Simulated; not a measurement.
# Ag(111) / 3 layers Au(111) / Ag(111): resistance against film thickness

How does the resistance across the layers grow with the film in Ag(111) / 3 layers Au(111) / Ag(111)?

Program: an electronic-structure code. Level of theory: plane-wave DFT, LDA, PAW files; ballistic transport by layer matching (Landauer), zero bias. Results are calculated unless marked as measured.

This is a report of a sequence of runs, with most program output left out.

### 1. Set-up

The cell holds 11 atoms: 8 Ag and 3 Au. Its edges and angles: a = 2.889 Å, b = 2.889 Å, c = 25.963 Å, α = 86.8°, β = 93.2°, γ = 120.0°. It derives from Ag and Au. Regions: lead, 8 atoms (8 Ag); films, 3 atoms (3 Au). The structure is stacked along c, and the current runs across the ab planes.

### 2. With 3 layers

The film is laid into the lead at the lead's in-plane lattice, and the cell closes on the lead's own image. The mesh across the current, 28×28, is finer than the density's, because channels open and close sharply across the zone. Energies from -1 to 1 eV in steps of 0.036 eV cover the slope of the Fermi function at 300 K, so the program can form a conductance.

Input file input.yaml:

```yaml
crystal:
  lattice:
    - [2.8893797293, 0.0, 0.0]
    - [-1.4446898646, 2.5022762467, 0.0]
    - [-1.4446898646, 0.8340920822, 25.9096262762]
  atoms:
    - { symbol: Ag, position: [0.0151756252, 0.9848243748, 0.0455268757] }
    - { symbol: Ag, position: [0.378860209, 0.621139791, 0.1365806271] }
    - { symbol: Ag, position: [0.7425447928, 0.2574552072, 0.2276343785] }
    - { symbol: Ag, position: [0.1062293766, 0.8937706234, 0.3186881299] }
    - { symbol: Au, position: [0.4698255568, 0.5301744432, 0.4094766704] }
    - { symbol: Au, position: [0.8333333333, 0.1666666667, 0.5] }
    - { symbol: Au, position: [0.1968411099, 0.8031588901, 0.5905233296] }
    - { symbol: Ag, position: [0.56043729, 0.43956271, 0.6813118701] }
    - { symbol: Ag, position: [0.9241218738, 0.0758781262, 0.7723656215] }
    - { symbol: Ag, position: [0.2878064576, 0.7121935424, 0.8634193729] }
    - { symbol: Ag, position: [0.6514910414, 0.3485089586, 0.9544731243] }
kpoints:
  mp_grid: { grid: [15, 15, 1] }
hamiltonian:
  xc: lda
scf:
  occupations: { method: fermi_dirac, width: 0.1 }
output:
  transmission: { leads: [[0, 1]], kmesh: [28, 28], e_range: [-1.0, 1.0], de: 0.036 }
  write_potential: true
  write_density: true
  volumetric_format: npy
  elf: true
```

Command:

```bash
dft run input.yaml --threads 4 --pin off --max-ram 8192MiB --backend cpu --events-out ev --progress --plain --runs-dir out
```

The job ended after 3.2 min (4 threads of Arm Neoverse V2, shared host; peak memory 1.3 GiB).

Numbers from this step:

```yaml
free_energy: -98260.0118 eV
energy_at_zero_smearing: -98259.9649 eV
fermi_energy: 17.92 eV
cell_area: 7.230 Å²
step_of_the_lead_s_potential: 2.4 meV
ballistic_conductance_of_the_lead: 8.43e14 S/m²
estimated_errors_of_the_lead_s_conductance: 0, 3.7, 0 % (band edges, k-mesh, distance from neutral)
lead_conductance_per_cell: 0.7868 G₀
conductance_of_the_junction: 7.95e14 S/m²
junction_conductance_per_cell: 0.7421 G₀
estimated_errors_of_the_junction_s_conductance: 0, 0, 4, 0.1, 0.1 % (energy step, band edges, k-mesh, leads' steps, distance from neutral)
area_resistance_that_the_stack_adds_contact_term_taken_off_spin_by_spin: 0.07138 fΩ m²
```

Per spin. The transmission, zone mean by energy, zero at the Fermi level:

energy (eV), transmission, zone mean and a bar from the least value:
```
   -1.000      0.613 
   -0.928      0.622 #
   -0.856      0.636 ###
   -0.784      0.651 ######
   -0.712      0.656 ######
   -0.676      0.658 #######
   -0.604      0.662 #######
   -0.532      0.680 ##########
   -0.460      0.700 #############
   -0.388      0.715 ###############
   -0.316      0.735 ##################
   -0.244      0.741 ###################
   -0.172      0.740 ###################
   -0.100      0.743 ###################
   -0.028      0.741 ###################
    0.008      0.742 ###################
    0.080      0.743 ###################
    0.152      0.769 #######################
    0.224      0.814 ##############################
    0.296      0.803 ############################
    0.368      0.803 ############################
    0.440      0.795 ###########################
    0.512      0.794 ###########################
    0.584      0.791 ###########################
    0.656      0.785 ##########################
    0.692      0.787 ##########################
    0.764      0.777 ########################
    0.836      0.775 ########################
    0.908      0.811 #############################
    0.980      0.810 #############################
```

Per spin. Table of open channels, zone mean, lead by energy, zero at the Fermi level:

energy (eV), open channels, zone mean, lead and a bar from the least value:
```
   -1.000      0.690 
   -0.928      0.690 
   -0.856      0.690 
   -0.784      0.698 #
   -0.712      0.698 #
   -0.676      0.698 #
   -0.604      0.705 ##
   -0.532      0.767 ############
   -0.460      0.800 ##################
   -0.388      0.800 ##################
   -0.316      0.792 ################
   -0.244      0.792 ################
   -0.172      0.792 ################
   -0.100      0.792 ################
   -0.028      0.784 ###############
    0.008      0.784 ###############
    0.080      0.795 #################
    0.152      0.846 #########################
    0.224      0.861 ############################
    0.296      0.846 #########################
    0.368      0.846 #########################
    0.440      0.838 ########################
    0.512      0.838 ########################
    0.584      0.838 ########################
    0.656      0.838 ########################
    0.692      0.838 ########################
    0.764      0.823 #####################
    0.836      0.830 #######################
    0.908      0.876 ##############################
    0.980      0.869 #############################
```

Transmission over k1 and k2. At 0.0080 eV from the Fermi level.

Ten even steps from '0' (0.00) to '9' (1.00), each cell a mean:
```
6999999999999997600000000004
8999999999999999840000000000
9999999999999999996000000000
9999999999999999999800000000
9999999999999999999992000000
9999999998888999999999400000
9999999988888888999999970000
9999999988899988889999999100
9999999988996669888999999921
7999999988990004988899999986
6999999988890000298899999998
6699999998889200099889999999
8349999999888944499889999999
9003999999988899998889999999
9000199999999888888889999999
9000007999999998888899999999
9000000499999999999999999999
9000000029999999999999999999
9000000000899999999999999999
9000000000069999999999999999
7300000000006799999999999999
6667777777777667899999999987
```
Columns: k1 (b1) from -0.5 to 0.464; rows upwards: k2 (b2) from -0.5 to 0.464.

Open channels over k1 and k2. At 0.0080 eV from the Fermi level.

Ten even steps from '0' (0.00) to '9' (1.00), each cell a mean:
```
9999999999999999900000000007
9999999999999999940000000000
9999999999999999996000000000
9999999999999999999800000000
9999999999999999999992000000
9999999999999999999999500000
9999999999999999999999970000
9999999999999999999999999100
9999999999996669999999999933
9999999999990004999999999999
9999999999990000299999999999
9999999999999200099999999999
9559999999999944499999999999
9003999999999999999999999999
9000199999999999999999999999
9000007999999999999999999999
9000000599999999999999999999
9000000029999999999999999999
9000000000899999999999999999
9000000000069999999999999999
9500000000009999999999999999
9977777777779999999999999999
```
Columns: k1 (b1) from -0.5 to 0.464; rows upwards: k2 (b2) from -0.5 to 0.464.

ELF in the ca plane at fractional y = 0.076, with atoms of Ag within 0.2 Å of it. It is the smooth field of the valence electrons, not physical close to the nuclei.

Values, 5 rows by 16 columns, each cell a mean:
```
0.35 0.17 0.17 0.18 0.39 0.23 0.22 0.19 0.17 0.21 0.26 0.60 0.42 0.20 0.18 0.13
0.18 0.17 0.19 0.22 0.57 0.31 0.18 0.15 0.17 0.21 0.26 0.58 0.39 0.22 0.24 0.16
0.18 0.17 0.18 0.20 0.43 0.23 0.25 0.25 0.18 0.22 0.20 0.35 0.24 0.35 0.38 0.19
0.35 0.18 0.17 0.16 0.19 0.18 0.45 0.43 0.20 0.25 0.17 0.21 0.20 0.40 0.41 0.19
0.48 0.18 0.17 0.16 0.18 0.18 0.42 0.38 0.19 0.23 0.20 0.40 0.29 0.27 0.27 0.16
```
Columns run along c (16.0 Å, from fractional 0.06 to 0.67 of the cell), rows up along a (2.9 Å).

Valence density in the ca plane at fractional y = 0.076, with atoms of Ag within 0.2 Å of it. It is the smooth field of the valence electrons, not physical close to the nuclei.

Values in units of 1e0 e/Å³, 5 rows by 16 columns, each cell a mean:
```
2.0 0.2 0.2 0.2 2.1 0.6 0.4 0.4 0.2 0.2 0.6 7.9 2.8 0.2 0.2 0.1
0.2 0.2 0.3 0.5 6.8 1.4 0.2 0.2 0.2 0.2 0.5 6.8 2.2 0.3 0.3 0.2
0.2 0.2 0.3 0.3 2.8 0.6 0.7 0.7 0.2 0.3 0.2 1.1 0.4 1.2 1.4 0.3
2.0 0.2 0.2 0.1 0.3 0.2 3.9 3.6 0.3 0.4 0.2 0.3 0.2 1.7 1.9 0.3
5.5 0.2 0.2 0.1 0.3 0.2 3.1 2.6 0.2 0.3 0.3 1.8 0.8 0.5 0.5 0.2
```
Columns run along c (16.0 Å, from fractional 0.06 to 0.67 of the cell), rows up along a (2.9 Å).

Electrostatic potential energy in the ca plane at fractional y = 0.076, with atoms of Ag within 0.2 Å of it. With pseudopotentials it is smooth inside the atoms' cores, unlike the true potential.

Ten even steps from '0' (-24 eV) to '9' (21 eV), each cell a mean:
```
25899999999655799876899999999710004899999999
68999999997322589999999999999600004899999999
99999889996211489999999999999710006998889999
99999889997322589987899999999863258986458998
78999999998656899644589998899998889973026898
36899999999988998421369998899999999972026998
13799999999999998411369998899998789985358999
03799999999988998533489999999862137998789999
```
Columns run along c (16.0 Å, from fractional 0.06 to 0.67 of the cell; values clipped at the 3rd and 97th percentile), rows up along a (2.9 Å).

The lead's potential steps by 2.4 meV from period to period, small in itself. The program estimates the junction's conductance to 4 % from the k-mesh, 0.1 % from the leads' distance from neutral and 0.1 % from their steps.

By hand: 1/G − 1/G_lead = 1/0.7953 − 1/0.8432 = 0.0714 fΩ m² with G in 10¹⁵ S/m².

### 3. With 5 layers, film layers 5

The stack now holds 5 film layers; the k-mesh follows the cell, and the energies span -0.27 to 0.27 eV.

System of this step: Ag(111) / 5 layers Au(111) / Ag(111). The cell holds 13 atoms: 8 Ag and 5 Au. Its edges and angles: a = 2.889 Å, b = 2.889 Å, c = 30.646 Å, α = 92.7°, β = 87.3°, γ = 120.0°. It derives from Ag and Au. Regions: lead, 8 atoms (8 Ag); films, 5 atoms (5 Au). The structure is stacked along c, and the current runs across the ab planes.

Input file input.yaml:

```yaml
crystal:
  lattice:
    - [2.8893797293, 0.0, 0.0]
    - [-1.4446898646, 2.5022762467, 0.0]
    - [1.4446898646, -0.8340920822, 30.6004775538]
  atoms:
    - { symbol: Ag, position: [0.987150698, 0.012849302, 0.0385479061] }
    - { symbol: Ag, position: [0.2947854272, 0.7052145728, 0.1156437183] }
    - { symbol: Ag, position: [0.6024201565, 0.3975798435, 0.1927395304] }
    - { symbol: Ag, position: [0.9100548858, 0.0899451142, 0.2698353426] }
    - { symbol: Au, position: [0.217764467, 0.782235533, 0.346706599] }
    - { symbol: Au, position: [0.5255489002, 0.4744510998, 0.4233532995] }
    - { symbol: Au, position: [0.8333333333, 0.1666666667, 0.5] }
    - { symbol: Au, position: [0.1411177665, 0.8588822335, 0.5766467005] }
    - { symbol: Au, position: [0.4489021997, 0.5510978003, 0.653293401] }
    - { symbol: Ag, position: [0.7566117809, 0.2433882191, 0.7301646574] }
    - { symbol: Ag, position: [0.0642465101, 0.9357534899, 0.8072604696] }
    - { symbol: Ag, position: [0.3718812394, 0.6281187606, 0.8843562817] }
    - { symbol: Ag, position: [0.6795159687, 0.3204840313, 0.9614520939] }
kpoints:
  mp_grid: { grid: [15, 15, 1] }
hamiltonian:
  xc: lda
scf:
  occupations: { method: fermi_dirac, width: 0.1 }
output:
  transmission:
    leads: [[0, 1]]
    kmesh: [28, 28]
    e_range: [-0.27, 0.27]
    de: 0.036
  write_potential: true
  write_density: true
  volumetric_format: npy
```

Wall time 1.7 min (4 threads); peak memory 1.8 GiB.

Numbers from this step:

```
free energy                                                                : -123989.9083 eV
energy at zero smearing                                                    : -123989.8477 eV
Fermi energy                                                               : 18.32 eV
step of the lead's potential                                               : 2.8 meV
estimated errors of the lead's conductance                                 : 0, 3.6, 0 % (band edges, k-mesh, distance from neutral)
lead conductance per cell                                                  : 0.7870 G₀
conductance of the junction                                                : 7.98e14 S/m²
junction conductance per cell                                              : 0.7449 G₀
estimated errors of the junction's conductance                             : 0, 0, 4, 0.1, 0 % (energy step, band edges, k-mesh, leads' steps, distance from neutral)
area resistance that the stack adds (contact term taken off, spin by spin) : 0.06703 fΩ m²
```

Per spin. Table of transmission, zone mean by energy, zero at the Fermi level:

```tsv
energy (eV)	transmission, zone mean
-0.270	0.750
-0.234	0.751
-0.198	0.751
-0.162	0.749
-0.126	0.749
-0.090	0.748
-0.054	0.743
-0.018	0.744
0.018	0.745
0.054	0.746
0.090	0.750
0.126	0.755
0.162	0.775
0.198	0.807
0.234	0.803
0.270	0.804
```

The conductance of the junction is 8.0e14 S/m², 0.37 % over the 8.0e14 S/m² of the last finished run, within the error estimates, leads' steps apart, of 4 and 4 %.

### 4. With 6 layers, film layers 6

The stack now holds 6 film layers; the k-mesh follows the cell, and the energies span -0.27 to 0.27 eV.

System of this step: Ag(111) / 6 layers Au(111) / Ag(111). The cell holds 14 atoms: 8 Ag and 6 Au. Cell: a = 2.889 Å, b = 2.889 Å, c = 32.988 Å, α = 87.5°, β = 92.5°, γ = 120.0°. It derives from Ag and Au. Regions: lead, 8 atoms (8 Ag); films, 6 atoms (6 Au). The structure is stacked along c, and the current runs across the ab planes.

Input file input.yaml:

```yaml
crystal:
  lattice:
    - [2.8893797293, 0.0, 0.0]
    - [-1.4446898646, 2.5022762467, 0.0]
    - [-1.4446898646, 0.8340920822, 32.9459031927]
  atoms:
    - { symbol: Ag, position: [0.0119345576, 0.9880654424, 0.0358036727] }
    - { symbol: Ag, position: [0.369137006, 0.630862994, 0.1074110181] }
    - { symbol: Ag, position: [0.7263394545, 0.2736605455, 0.1790183635] }
    - { symbol: Ag, position: [0.083541903, 0.916458097, 0.250625709] }
    - { symbol: Au, position: [0.4406748282, 0.5593251718, 0.3220244847] }
    - { symbol: Au, position: [0.7977382303, 0.2022617697, 0.3932146908] }
    - { symbol: Au, position: [0.1548016323, 0.8451983677, 0.4644048969] }
    - { symbol: Au, position: [0.5118650344, 0.4881349656, 0.5355951031] }
    - { symbol: Au, position: [0.8689284364, 0.1310715636, 0.6067853092] }
    - { symbol: Au, position: [0.2259918384, 0.7740081616, 0.6779755153] }
    - { symbol: Ag, position: [0.5831247637, 0.4168752363, 0.749374291] }
    - { symbol: Ag, position: [0.9403272122, 0.0596727878, 0.8209816365] }
    - { symbol: Ag, position: [0.2975296606, 0.7024703394, 0.8925889819] }
    - { symbol: Ag, position: [0.6547321091, 0.3452678909, 0.9641963273] }
kpoints:
  mp_grid: { grid: [15, 15, 1] }
hamiltonian:
  xc: lda
scf:
  occupations: { method: fermi_dirac, width: 0.1 }
output:
  transmission:
    leads: [[0, 1]]
    kmesh: [28, 28]
    e_range: [-0.27, 0.27]
    de: 0.036
  write_potential: true
  write_density: true
  volumetric_format: npy
```

Run time: 1.9 min. Hardware: 4 threads; peak memory 2 GiB; 7.2 min of CPU time.

This step gave:

```
free energy                                                                : -136854.8692 eV
energy at zero smearing                                                    : -136854.8083 eV
Fermi energy                                                               : 18.45 eV
step of the lead's potential                                               : 1.2 meV
estimated errors of the lead's conductance                                 : 0, 3.7, 0.1 % (band edges, k-mesh, distance from neutral)
lead conductance per cell                                                  : 0.7867 G₀
conductance of the junction                                                : 7.97e14 S/m²
junction conductance per cell                                              : 0.7433 G₀
estimated errors of the junction's conductance                             : 0.1, 0, 3.7, 0.1, 0 % (energy step, band edges, k-mesh, leads' steps, distance from neutral)
area resistance that the stack adds (contact term taken off, spin by spin) : 0.06915 fΩ m²
```

Per spin. Table of transmission, zone mean by energy, zero at the Fermi level:

```tsv
energy (eV)	transmission, zone mean
-0.270	0.753
-0.234	0.755
-0.198	0.754
-0.162	0.750
-0.126	0.747
-0.090	0.746
-0.054	0.744
-0.018	0.743
0.018	0.744
0.054	0.741
0.090	0.742
0.126	0.752
0.162	0.759
0.198	0.792
0.234	0.816
0.270	0.801
```

The conductance of the junction is 8.0e14 S/m², 0.21 % under the 8.0e14 S/m² of the last finished run, within the error estimates, leads' steps apart, of 4 and 3.7 %.

(Part 1 of 2 ends here.)

[Logs are printed without paths, hosts, clocks, repeated set-up lines and the standing remarks that a program may print on its own settings, such as how far it seeks lower states.]

[Hosts, paths, dates, database ids (printed as entryN), source tags and the programs' standing remarks are cut or masked in the printed files.]
